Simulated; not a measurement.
# What LaLuN2 (built on the sites of a database entry of LaN) distorts into, part 2 of 3

Wanted: the energy along a soft mode of LaLuN2 (built on the sites of a database entry of LaN) and the structure at the end.

DFT PBEsol, scalar-relativistic, plane waves, PAW.

So far, highest frequency on the path or at a solved wavevector (cm⁻¹): step 2 (the dispersion) 628. Also lowest frequency on the path (cm⁻¹): step 2 -81.8.

The structure was built from a prototype and need not be the compound's stable phase.

### 5. Energy along the mode, all amplitudes (two of the runs are shown above)

An imaginary frequency means negative curvature, so the energy should fall and then rise again as anharmonic terms take over.

This step gave:

| Item | Value |
| --- | --- |
| depth at the lowest point sampled | 50.52 meV/atom |
| largest atomic shift at that point | 0.6 Å |

Table of energy from the parent by largest atomic shift:

| largest atomic shift (Å) | energy from the parent (meV/atom) |
| --- | --- |
| 0.000 | 0 |
| 0.040 | -0.341 |
| 0.080 | -1.35 |
| 0.140 | -4.07 |
| 0.220 | -9.68 |
| 0.320 | -19.2 |
| 0.450 | -34.0 |
| 0.600 | -50.5 |

Displacement at unit largest shift by atom:

| atom | x (Å) | y (Å) | z (Å) | size |
| --- | --- | --- | --- | --- |
| Lu1 | 0.30 | 0.19 | 0.00 | 0.36 |
| Lu2 | -0.30 | -0.19 | 0.00 | 0.36 |
| La3 | 0.23 | 0.38 | 0.00 | 0.44 |
| La4 | -0.23 | -0.38 | 0.00 | 0.44 |
| N5 | 0.00 | 0.00 | -0.62 | 0.62 |
| N6 | 0.00 | 0.00 | 0.62 | 0.62 |
| N7 | 0.00 | 0.00 | -1.00 | 1.00 |
| N8 | 0.00 | 0.00 | 1.00 | 1.00 |

The lowest of the steps tried is the last one, at 0.6 Å, 50.5 meV/atom below the parent; the bottom of the well need not coincide with a step.

### 6. Relaxation from the frozen mode

Starting from the lowest point found, all atoms and the cell are let go, so that strain and other modes of the same symmetry can join in.

input.yaml reads:

```yaml
crystal:
  lattice:
    - [0.0, 0.0, -3.5439062354]
    - [-4.2711669092, -4.2711669092, 0.0]
    - [-4.2711669092, 4.2711669092, 0.0]
  atoms:
    - { symbol: Lu, position: [0.7815980506, 0.2153352938, 0.2418761568] }
    - { symbol: Lu, position: [0.7815980506, 0.7846647062, 0.7581238432] }
    - { symbol: La, position: [0.284673409, 0.7070837601, 0.2600576304] }
    - { symbol: La, position: [0.284673409, 0.2929162399, 0.7399423696] }
    - { symbol: "N", position: [1.07188052, 0.0, 0.5] }
    - { symbol: "N", position: [0.8618480204, 0.5, 0.0] }
    - { symbol: "N", position: [1.1361689753, 0.0, 0.0] }
    - { symbol: "N", position: [0.7975595651, 0.5, 0.5] }
kpoints:
  mp_grid: { grid: [8, 6, 6] }
hamiltonian:
  xc: pbesol
scf:
  occupations: { method: fixed }
output:
  forces: true
  stress: true
  eigenvalues: true
relax:
  adjacent_minimum: "off"
  f_tol: 0.002
  max_steps: 120
  cell: { stress_tol: 0.03 }
```

The run is started by

```console
dft run input.yaml --threads 8 --pin off --max-ram 14336MiB --backend cpu --events-out ev --progress --plain --runs-dir out
```

Numbers of over 12 decimals in the logs are rounded to 6 here.

What it wrote:

```text
[...]
Crystal: 8 atoms, lattice volume = 129.302 Å³
Basis set: ecut = 420 eV, 2551 PW (Γ), exchange–correlation on 48×90×90 points (8 copies of the dense FFT grid, shifted against one another)
Bands: 56, of which v1, the nominal top of the filled ones, is band 46 counted from 1 (45 counted from 0)
Symmetry: 2 space group operations
[...]
k-points: 100 of 288 (time reversal used)
[...]
SCF iter   1: F=—  HF=-43070.145963 eV  |F-HF|=—  |Δ(HF+E_count)|=         —  Δρ=1.15e-2  dr2=1.80e-1  ethr=1.77e-3  ⟨swp⟩=6.3  Hψ=22700  notcnv=0  defer=746
[...]
SCF iter  10: F=-43070.104112 eV  HF=-43070.104112 eV  |F-HF|=1.69e-8  |Δ(HF+E_count)|=   1.91e-9  Δρ=4.46e-6  dr2=2.59e-8  ethr=1.09e-10  ⟨swp⟩=6.0  Hψ=25472  notcnv=0
SCF 1 converged in 10 iterations: F = -43070.104112 eV  dr2 = 2.59e-8
[...]
relax step   1: F+E_penalty+E_count = -43070.10411169 eV  Δ(F+E_penalty+E_count) = +0.000e0 eV  max|allowed force component| = 7.234e-1 eV/Å  Δτ_max = 0.0000 Å  P = -2.323 GPa  Ω = 129.302 Å³  (10 SCF iters, dr2 threshold 1.00e-7 eV, accepted)
Crystal: 8 atoms, lattice volume = 123.063 Å³
Basis set: ecut = 420 eV, 2403 PW (Γ), exchange–correlation on 48×90×90 points (8 copies of the dense FFT grid, shifted against one another)
[...]
iter 1 solved again at ethr=4.49e-4 eV; its pass at ethr=3.10e-3 eV (dr2=4.13e-1 eV) is discarded
[...]
SCF iter   9: F=-43070.279581 eV  HF=-43070.279581 eV  |F-HF|=4.08e-8  |Δ(HF+E_count)|=   9.81e-8  Δρ=1.94e-5  dr2=3.16e-7  ethr=8.70e-10  ⟨swp⟩=29.0  Hψ=66933  notcnv=0
SCF 2 converged in 9 iterations: F = -43070.279581 eV  dr2 = 3.16e-7
relax step   2: F+E_penalty+E_count = -43070.27958136 eV  Δ(F+E_penalty+E_count) = -1.755e-1 eV  max|allowed force component| = 8.324e-1 eV/Å  Δτ_max = 0.1668 Å  P = +3.379 GPa  Ω = 123.063 Å³  energy of the carried Pulay correction = +1.278e-2 eV  (9 SCF iters, dr2 threshold 8.00e-7 eV, accepted)
Crystal: 8 atoms, lattice volume = 123.567 Å³
Basis set: ecut = 420 eV, 2429 PW (Γ), exchange–correlation on 48×90×90 points (8 copies of the dense FFT grid, shifted against one another)
[...]
SCF iter   7: F=-43070.474094 eV  HF=-43070.474094 eV  |F-HF|=4.55e-7  |Δ(HF+E_count)|=   5.52e-7  Δρ=2.71e-5  dr2=7.37e-7  ethr=8.70e-10  ⟨swp⟩=25.5  Hψ=69659  notcnv=0
SCF 3 converged in 7 iterations: F = -43070.474094 eV  dr2 = 7.37e-7
relax step   3: F+E_penalty+E_count = -43070.47409367 eV  Δ(F+E_penalty+E_count) = -1.945e-1 eV  max|allowed force component| = 7.385e-1 eV/Å  Δτ_max = 0.0557 Å  P = +2.712 GPa  Ω = 123.567 Å³  energy of the carried Pulay correction = +1.172e-2 eV  (7 SCF iters, dr2 threshold 8.00e-7 eV, accepted)
[... from here on, the SCF cycles and remarks between the steps are left out ...]
relax step   4: F+E_penalty+E_count = -43070.77248503 eV  Δ(F+E_penalty+E_count) = -2.984e-1 eV  max|allowed force component| = 4.340e-1 eV/Å  Δτ_max = 0.2000 Å  P = +2.816 GPa  Ω = 122.773 Å³  energy of the carried Pulay correction = +1.339e-2 eV  (8 SCF iters, dr2 threshold 8.00e-7 eV, accepted)
relax step   5: F+E_penalty+E_count = -43071.01413478 eV  Δ(F+E_penalty+E_count) = -2.416e-1 eV  max|allowed force component| = 4.471e-1 eV/Å  Δτ_max = 0.2000 Å  P = +1.500 GPa  Ω = 123.723 Å³  energy of the carried Pulay correction = +1.139e-2 eV  (9 SCF iters, dr2 threshold 8.00e-7 eV, accepted)
relax step   6: F+E_penalty+E_count = -43071.18630045 eV  Δ(F+E_penalty+E_count) = -1.722e-1 eV  max|allowed force component| = 2.969e-1 eV/Å  Δτ_max = 0.2000 Å  P = +0.517 GPa  Ω = 124.178 Å³  energy of the carried Pulay correction = +1.045e-2 eV  (8 SCF iters, dr2 threshold 8.00e-7 eV, accepted)
relax step   7: F+E_penalty+E_count = -43071.29268362 eV  Δ(F+E_penalty+E_count) = -1.064e-1 eV  max|allowed force component| = 1.759e-1 eV/Å  Δτ_max = 0.2000 Å  P = +0.070 GPa  Ω = 124.183 Å³  energy of the carried Pulay correction = +1.044e-2 eV  (9 SCF iters, dr2 threshold 8.00e-7 eV, accepted)
relax step   8: F+E_penalty+E_count = -43071.32545263 eV  Δ(F+E_penalty+E_count) = -3.277e-2 eV  max|allowed force component| = 1.379e-1 eV/Å  Δτ_max = 0.2000 Å  P = +0.609 GPa  Ω = 124.235 Å³  energy of the carried Pulay correction = +1.033e-2 eV  (9 SCF iters, dr2 threshold 8.00e-7 eV, accepted)
relax step   9: F+E_penalty+E_count = -43071.33627773 eV  Δ(F+E_penalty+E_count) = -1.083e-2 eV  max|allowed force component| = 4.315e-2 eV/Å  Δτ_max = 0.1454 Å  P = -0.347 GPa  Ω = 125.748 Å³  energy of the carried Pulay correction = +7.201e-3 eV  (8 SCF iters, dr2 threshold 8.00e-7 eV, accepted)
relax step  10: F+E_penalty+E_count = -43071.33198053 eV  Δ(F+E_penalty+E_count) = +4.297e-3 eV  max|allowed force component| = 3.084e-1 eV/Å  Δτ_max = 0.0771 Å  P = +0.021 GPa  Ω = 125.887 Å³  energy of the carried Pulay correction = +6.915e-3 eV  (8 SCF iters, dr2 threshold 8.00e-7 eV, rejected (line search))
relax step  11: F+E_penalty+E_count = -43071.33876658 eV  Δ(F+E_penalty+E_count) = -2.489e-3 eV  max|allowed force component| = 5.515e-2 eV/Å  Δτ_max = 0.0377 Å  P = +0.213 GPa  Ω = 125.454 Å³  energy of the carried Pulay correction = +7.806e-3 eV  (13 SCF iters, accepted)
relax step  12: F+E_penalty+E_count = -43071.33920737 eV  Δ(F+E_penalty+E_count) = -4.408e-4 eV  max|allowed force component| = 7.808e-3 eV/Å  Δτ_max = 0.0399 Å  P = +0.055 GPa  Ω = 125.783 Å³  energy of the carried Pulay correction = +7.129e-3 eV  (7 SCF iters, dr2 threshold 3.77e-7 eV, accepted)
relax step  13: F+E_penalty+E_count = -43071.33907725 eV  Δ(F+E_penalty+E_count) = +1.301e-4 eV  max|allowed force component| = 3.463e-3 eV/Å  Δτ_max = 0.0138 Å  P = +0.012 GPa  Ω = 125.903 Å³  energy of the carried Pulay correction = +6.883e-3 eV  (8 SCF iters, dr2 threshold 4.56e-8 eV, accepted)
relax step  14: F+E_penalty+E_count = -43071.33895563 eV  Δ(F+E_penalty+E_count) = +1.216e-4 eV  max|allowed force component| = 6.600e-3 eV/Å  Δτ_max = 0.0110 Å  P = +0.015 GPa  Ω = 125.970 Å³  energy of the carried Pulay correction = +6.745e-3 eV  (9 SCF iters, dr2 threshold 7.50e-10 eV, accepted)
relax step  15: F+E_penalty+E_count = -43071.33890008 eV  Δ(F+E_penalty+E_count) = +5.555e-5 eV  max|allowed force component| = 4.547e-3 eV/Å  Δτ_max = 0.0047 Å  P = -0.005 GPa  Ω = 126.001 Å³  energy of the carried Pulay correction = +6.683e-3 eV  (8 SCF iters, dr2 threshold 2.72e-9 eV, accepted)
relax step  16: F+E_penalty+E_count = -43071.33892271 eV  Δ(F+E_penalty+E_count) = -2.263e-5 eV  max|allowed force component| = 4.746e-4 eV/Å  Δτ_max = 0.0012 Å  P = -0.000 GPa  Ω = 125.991 Å³  energy of the carried Pulay correction = +6.702e-3 eV  (7 SCF iters, dr2 threshold 1.29e-9 eV, accepted)
relax step  17: F+E_penalty+E_count = -43071.37441983 eV  Δ(F+E_penalty+E_count) = -3.550e-2 eV  max|allowed force component| = 4.210e-3 eV/Å  Δτ_max = 0.0000 Å  P = +0.282 GPa  Ω = 125.991 Å³  stress off target by 8.55e-1 GPa  SCF on the basis re-selected at this cell (its energy is not comparable with the rows above)  (10 SCF iters)
relax step  18: F+E_penalty+E_count = -43071.38244093 eV  Δ(F+E_penalty+E_count) = -8.021e-3 eV  max|allowed force component| = 2.375e-2 eV/Å  Δτ_max = 0.2000 Å  P = +0.290 GPa  Ω = 126.841 Å³  energy of the carried Pulay correction = -1.496e-3 eV  (8 SCF iters, dr2 threshold 8.00e-7 eV, accepted)
relax step  19: F+E_penalty+E_count = -43071.38223047 eV  Δ(F+E_penalty+E_count) = +2.105e-4 eV  max|allowed force component| = 2.128e-1 eV/Å  Δτ_max = 0.1953 Å  P = -0.541 GPa  Ω = 127.899 Å³  energy of the carried Pulay correction = -3.436e-3 eV  (9 SCF iters, dr2 threshold 3.81e-7 eV, accepted)
relax step  20: F+E_penalty+E_count = -43071.39085813 eV  Δ(F+E_penalty+E_count) = -8.628e-3 eV  max|allowed force component| = 6.625e-2 eV/Å  Δτ_max = 0.1343 Å  P = +0.161 GPa  Ω = 127.678 Å³  energy of the carried Pulay correction = -2.963e-3 eV  (8 SCF iters, dr2 threshold 8.00e-7 eV, accepted)
relax step  21: F+E_penalty+E_count = -43071.37894438 eV  Δ(F+E_penalty+E_count) = +1.191e-2 eV  max|allowed force component| = 1.606e-1 eV/Å  Δτ_max = 0.1952 Å  P = -0.619 GPa  Ω = 128.071 Å³  energy of the carried Pulay correction = -3.612e-3 eV  (10 SCF iters, dr2 threshold 2.74e-7 eV, rejected (line search))
relax step  22: F+E_penalty+E_count = -43071.39286416 eV  Δ(F+E_penalty+E_count) = -2.006e-3 eV  max|allowed force component| = 1.956e-2 eV/Å  Δτ_max = 0.0597 Å  P = -0.053 GPa  Ω = 127.753 Å³  energy of the carried Pulay correction = -3.090e-3 eV  (14 SCF iters, accepted)
relax step  23: F+E_penalty+E_count = -43071.39277551 eV  Δ(F+E_penalty+E_count) = +8.865e-5 eV  max|allowed force component| = 6.106e-2 eV/Å  Δτ_max = 0.0552 Å  P = -0.074 GPa  Ω = 127.602 Å³  energy of the carried Pulay correction = -2.766e-3 eV  (9 SCF iters, dr2 threshold 2.39e-8 eV, rejected (line search))
relax step  24: F+E_penalty+E_count = -43071.39350546 eV  Δ(F+E_penalty+E_count) = -6.413e-4 eV  max|allowed force component| = 3.984e-3 eV/Å  Δτ_max = 0.0276 Å  P = +0.039 GPa  Ω = 127.636 Å³  energy of the carried Pulay correction = -2.855e-3 eV  (11 SCF iters, accepted)
relax step  25: F+E_penalty+E_count = -43071.39347779 eV  Δ(F+E_penalty+E_count) = +2.768e-5 eV  max|allowed force component| = 1.089e-2 eV/Å  Δτ_max = 0.0246 Å  P = -0.037 GPa  Ω = 127.687 Å³  energy of the carried Pulay correction = -2.952e-3 eV  (8 SCF iters, dr2 threshold 8.09e-9 eV, accepted)
relax step  26: F+E_penalty+E_count = -43071.39348748 eV  Δ(F+E_penalty+E_count) = -9.695e-6 eV  max|allowed force component| = 1.286e-2 eV/Å  Δτ_max = 0.0028 Å  P = -0.043 GPa  Ω = 127.686 Å³  energy of the carried Pulay correction = -2.952e-3 eV  (7 SCF iters, dr2 threshold 7.41e-9 eV, accepted)
relax step  27: F+E_penalty+E_count = -43071.39355657 eV  Δ(F+E_penalty+E_count) = -6.909e-5 eV  max|allowed force component| = 5.599e-4 eV/Å  Δτ_max = 0.0029 Å  P = -0.001 GPa  Ω = 127.672 Å³  energy of the carried Pulay correction = -2.925e-3 eV  (7 SCF iters, dr2 threshold 1.03e-8 eV, accepted)
relax step  28: F+E_penalty+E_count = -43071.39356530 eV  Δ(F+E_penalty+E_count) = -8.724e-6 eV  max|allowed force component| = 5.893e-4 eV/Å  Δτ_max = 0.0027 Å  P = +0.004 GPa  Ω = 127.668 Å³  energy of the carried Pulay correction = -2.918e-3 eV  (9 SCF iters, accepted)
relax step  29: F+E_penalty+E_count = -43071.40039282 eV  Δ(F+E_penalty+E_count) = -6.828e-3 eV  max|allowed force component| = 1.292e-3 eV/Å  Δτ_max = 0.0000 Å  P = +0.074 GPa  Ω = 127.668 Å³  stress off target by 1.66e-1 GPa  SCF on the basis re-selected at this cell (its energy is not comparable with the rows above)  (8 SCF iters)
relax step  30: F+E_penalty+E_count = -43071.40035356 eV  Δ(F+E_penalty+E_count) = +3.927e-5 eV  max|allowed force component| = 9.148e-3 eV/Å  Δτ_max = 0.0048 Å  P = -0.027 GPa  Ω = 127.743 Å³  energy of the carried Pulay correction = -1.330e-4 eV  (6 SCF iters, dr2 threshold 6.85e-8 eV, accepted)
relax step  31: F+E_penalty+E_count = -43071.40040517 eV  Δ(F+E_penalty+E_count) = -5.161e-5 eV  max|allowed force component| = 3.845e-4 eV/Å  Δτ_max = 0.0015 Å  P = +0.001 GPa  Ω = 127.723 Å³  energy of the carried Pulay correction = -9.223e-5 eV  (6 SCF iters, dr2 threshold 5.23e-9 eV, accepted)
[...]
SCF iter   1: F=—  HF=-43071.400497 eV  |F-HF|=—  |Δ(HF+E_count)|=         —  Δρ=1.31e-5  dr2=1.88e-8  ethr=3.70e-7  ⟨swp⟩=4.6  Hψ=42801  notcnv=0  defer=797
eigensolver tolerance schedule: the retry pair's looser diagonalisation over-reported the residual by 18066.90 of it (diagonalisation noise at an unbounded share of the residual, at the tolerance the schedule requests for it); recorded, not acted on — ethr = c·dr2/N_el stays at c = 1.0e-1
[...]
SCF iter   2: F=—  HF=-43071.400465 eV  |F-HF|=—  |Δ(HF+E_count)|=   3.19e-5  Δρ=6.96e-6  dr2=8.47e-9  ethr=2.05e-11  ⟨swp⟩=4.8  Hψ=21157  notcnv=0  defer=780
[...]
SCF iter   6: F=-43071.400465 eV  HF=-43071.400465 eV  |F-HF|=1.46e-11  |Δ(HF+E_count)|=  1.46e-11  Δρ=9.61e-8  dr2=9.04e-12  ethr=1.00e-12  ⟨swp⟩=23.4  Hψ=55002  notcnv=0
SCF 32 converged in 6 iterations: F = -43071.400465 eV  dr2 = 9.04e-12
relax step  32: F+E_penalty+E_count = -43071.40046472 eV  Δ(F+E_penalty+E_count) = -5.955e-5 eV  max|allowed force component| = 3.446e-4 eV/Å  Δτ_max = 0.0000 Å  P = +0.001 GPa  Ω = 127.723 Å³  stress off target by 4.20e-3 GPa  SCF on the basis re-selected at this cell (its energy is not comparable with the rows above)  (6 SCF iters)
[...]
SCF converged after 6 iterations
Free energy (F): -43071.400465 eV
[...]
Internal energy: -43071.400465 eV  (E = F + TS)
E sigma→0 (E₀):  -43071.400465 eV
Fermi energy:    13.966152 eV
[...]
--- Forces (eV/Å), atoms counted from 1 ---
  atom   1  Lu     0.00016001     0.00001776     0.00016086
  atom   2  Lu    -0.00016001    -0.00001776     0.00016086
  atom   3  La     0.00000004     0.00002118     0.00015497
  atom   4  La    -0.00000004    -0.00002118     0.00015497
  atom   5  N     -0.00000000     0.00000000    -0.00014177
  atom   6  N     -0.00000000     0.00000000    -0.00015196
  atom   7  N     -0.00000000     0.00000000     0.00000651
  atom   8  N     -0.00000000     0.00000000    -0.00034458
  max |Σ_I F_I| component: 1.44e-7 eV/Å
--- Stress (GPa, compression-positive) ---
       -0.004201      -0.000001       0.000000
       -0.000001       0.003354       0.000000
        0.000000       0.000000       0.002559
  P = ⅓ Tr σ = 0.0006 GPa (0.006 kbar)
--- Band table (eV; the first three rows and the last of 100) ---
  k-point 0: bands = [... 42 lower, 12.7709, 13.2538, 13.3428, 13.4764, 14.7211, 16.1165, 16.5536, 17.0932, ... 6 higher]
  k-point 1: bands = [... 42 lower, 12.6483, 13.0102, 13.2750, 13.3305, 14.7877, 16.4470, 16.5152, 16.6999, ... 6 higher]
  k-point 2: bands = [... 42 lower, 12.4993, 12.5387, 12.8933, 13.1042, 15.0335, 16.0677, 16.3338, 17.0286, ... 6 higher]
  k-point 99: bands = [... 42 lower, 12.2405, 12.7325, 13.8285, 13.9518, 14.0116, 15.7123, 17.4111, 17.6764, ... 6 higher]
--- Relaxed structure (29 steps of the walk, 26 accepted, 3 SCFs on fresh bases) ---
  F+E_penalty+E_count = -43071.40046472 eV   max|allowed force component| = 3.446e-4 eV/Å   (the final SCF, on the basis selected at the relaxed cell)
  cell:  # Å, volume = 127.7228 Å³
    - [0.0, 0.0, -3.628811]
    - [-3.617005, -4.865471, 0.0]
    - [-3.617005, 4.865471, 0.0]
  atoms:
    - { symbol: Lu, position: [0.832848, 0.250125, 0.250124] }
    - { symbol: Lu, position: [0.832848, 0.749875, 0.749876] }
    - { symbol: La, position: [0.341287, 0.750082, 0.249919] }
    - { symbol: La, position: [0.341287, 0.249918, 0.750081] }
    - { symbol: N, position: [0.867235, -5.551115123125783e-17, 0.5] }
    - { symbol: N, position: [0.867235, 0.500000, 5.551115123125783e-17] }
    - { symbol: N, position: [1.459060, 0.0, 0.0] }
    - { symbol: N, position: [0.458200, 0.500000, 0.500000] }
```

The job ended after 7.9 min (8 threads of Intel Xeon Platinum 8259CL at 2.50GHz (Skylake/Cascade Lake), shared host; peak memory 1.1 GiB; 61 min of CPU time).

The steps of the relaxation (22 of 32):

| step | energy less that of the first step (eV) | largest force component (eV/Å) | pressure (GPa) | volume (Å³) |
| --- | --- | --- | --- | --- |
| 1 | 0.0000 | 0.7234 | -2.32 | 129.30 |
| 2 | -0.1755 | 0.8324 | 3.38 | 123.06 |
| 4 | -0.6684 | 0.4340 | 2.82 | 122.77 |
| 5 | -0.9100 | 0.4471 | 1.50 | 123.72 |
| 7 | -1.1886 | 0.1759 | 0.07 | 124.18 |
| 8 | -1.2213 | 0.1379 | 0.61 | 124.24 |
| 10 | -1.2279 | 0.3084 | 0.02 | 125.89 |
| 11 | -1.2347 | 0.0552 | 0.21 | 125.45 |
| 13 | -1.2350 | 0.0035 | 0.01 | 125.90 |
| 14 | -1.2348 | 0.0066 | 0.01 | 125.97 |
| 16 | -1.2348 | 0.0005 | 0.00 | 125.99 |
| 17* | -1.2703 | 0.0042 | 0.28 | 125.99 |
| 19 | -1.2781 | 0.2128 | -0.54 | 127.90 |
| 20 | -1.2867 | 0.0663 | 0.16 | 127.68 |
| 22 | -1.2888 | 0.0196 | -0.05 | 127.75 |
| 23 | -1.2887 | 0.0611 | -0.07 | 127.60 |
| 25 | -1.2894 | 0.0109 | -0.04 | 127.69 |
| 26 | -1.2894 | 0.0129 | -0.04 | 127.69 |
| 28 | -1.2895 | 0.0006 | 0.00 | 127.67 |
| 29* | -1.2963 | 0.0013 | 0.07 | 127.67 |
| 31 | -1.2963 | 0.0004 | 0.00 | 127.72 |
| 32* | -1.2964 | 0.0003 | 0.00 | 127.72 |

Relaxation steps marked * repeat the geometry before them on a plane-wave basis chosen anew for their cell, so energy and pressure can jump there. Other such steps can lie between the rows shown. Relaxation steps 10, 21, 23 were tried and not accepted.

Forces are held to the 2 operations that the run works with; a distortion that breaks them can't arise in this run.

| cell as run | before | after | change |
| --- | --- | --- | --- |
| a (Å) | 3.544 | 3.629 | +2.4 % |
| b (Å) | 6.040 | 6.063 | +0.4 % |
| c (Å) | 6.040 | 6.063 | +0.4 % |
| α (°) | 90.00 | 106.75 | +18.6 % |
| volume (Å³/atom) | 16.16 | 15.97 | -1.2 % |

The atoms that moved most (Å, as changes of fractional coordinates times the final cell):

| atom | dx | dy | dz | length |
| --- | --- | --- | --- | --- |
| N8 | 0.000 | 0.000 | 1.231 | 1.231 |
| N7 | 0.000 | 0.000 | -1.172 | 1.172 |
| N5 | 0.000 | 0.000 | 0.743 | 0.743 |
| La3 | -0.119 | -0.259 | -0.205 | 0.351 |
| La4 | 0.119 | 0.259 | -0.205 | 0.351 |
| Lu1 | -0.156 | -0.129 | -0.186 | 0.275 |
| Lu2 | 0.156 | 0.129 | -0.186 | 0.275 |
| N6 | 0.000 | 0.000 | -0.020 | 0.020 |

Final coordinates:

```xyz
8
Lattice="0.0000 0.0000 -3.6288 -3.6170 -4.8655 0.0000 -3.6170 4.8655 0.0000" Properties=species:S:1:pos:R:3 pbc="T T T"
Lu   -1.8094    0.0000   -3.0222
Lu   -5.4246    0.0000   -3.0222
La   -3.6170   -2.4335   -1.2385
La   -3.6170    2.4335   -1.2385
N    -1.8085    2.4327   -3.1470
N    -1.8085   -2.4327   -3.1470
N     0.0000    0.0000   -5.2947
N    -3.6170    0.0000   -1.6627
```

This step gave:

| Quantity | Value |
| --- | --- |
| pressure | 5.71e-4 GPa |
| gap on the k-mesh | 0.04543 eV |
| volume per atom | 15.97 Å³ |

The distorted start has space group P2; the relaxation ends in Pmm2.

(Part 2 of 3 ends here.)

[Logs are printed without paths, hosts, clocks, repeated set-up lines and the standing remarks that a program may print on its own settings, such as how far it seeks lower states.]

[Hosts, paths, dates, database ids (printed as entryN), source tags and the programs' standing remarks are cut or masked in the printed files.]
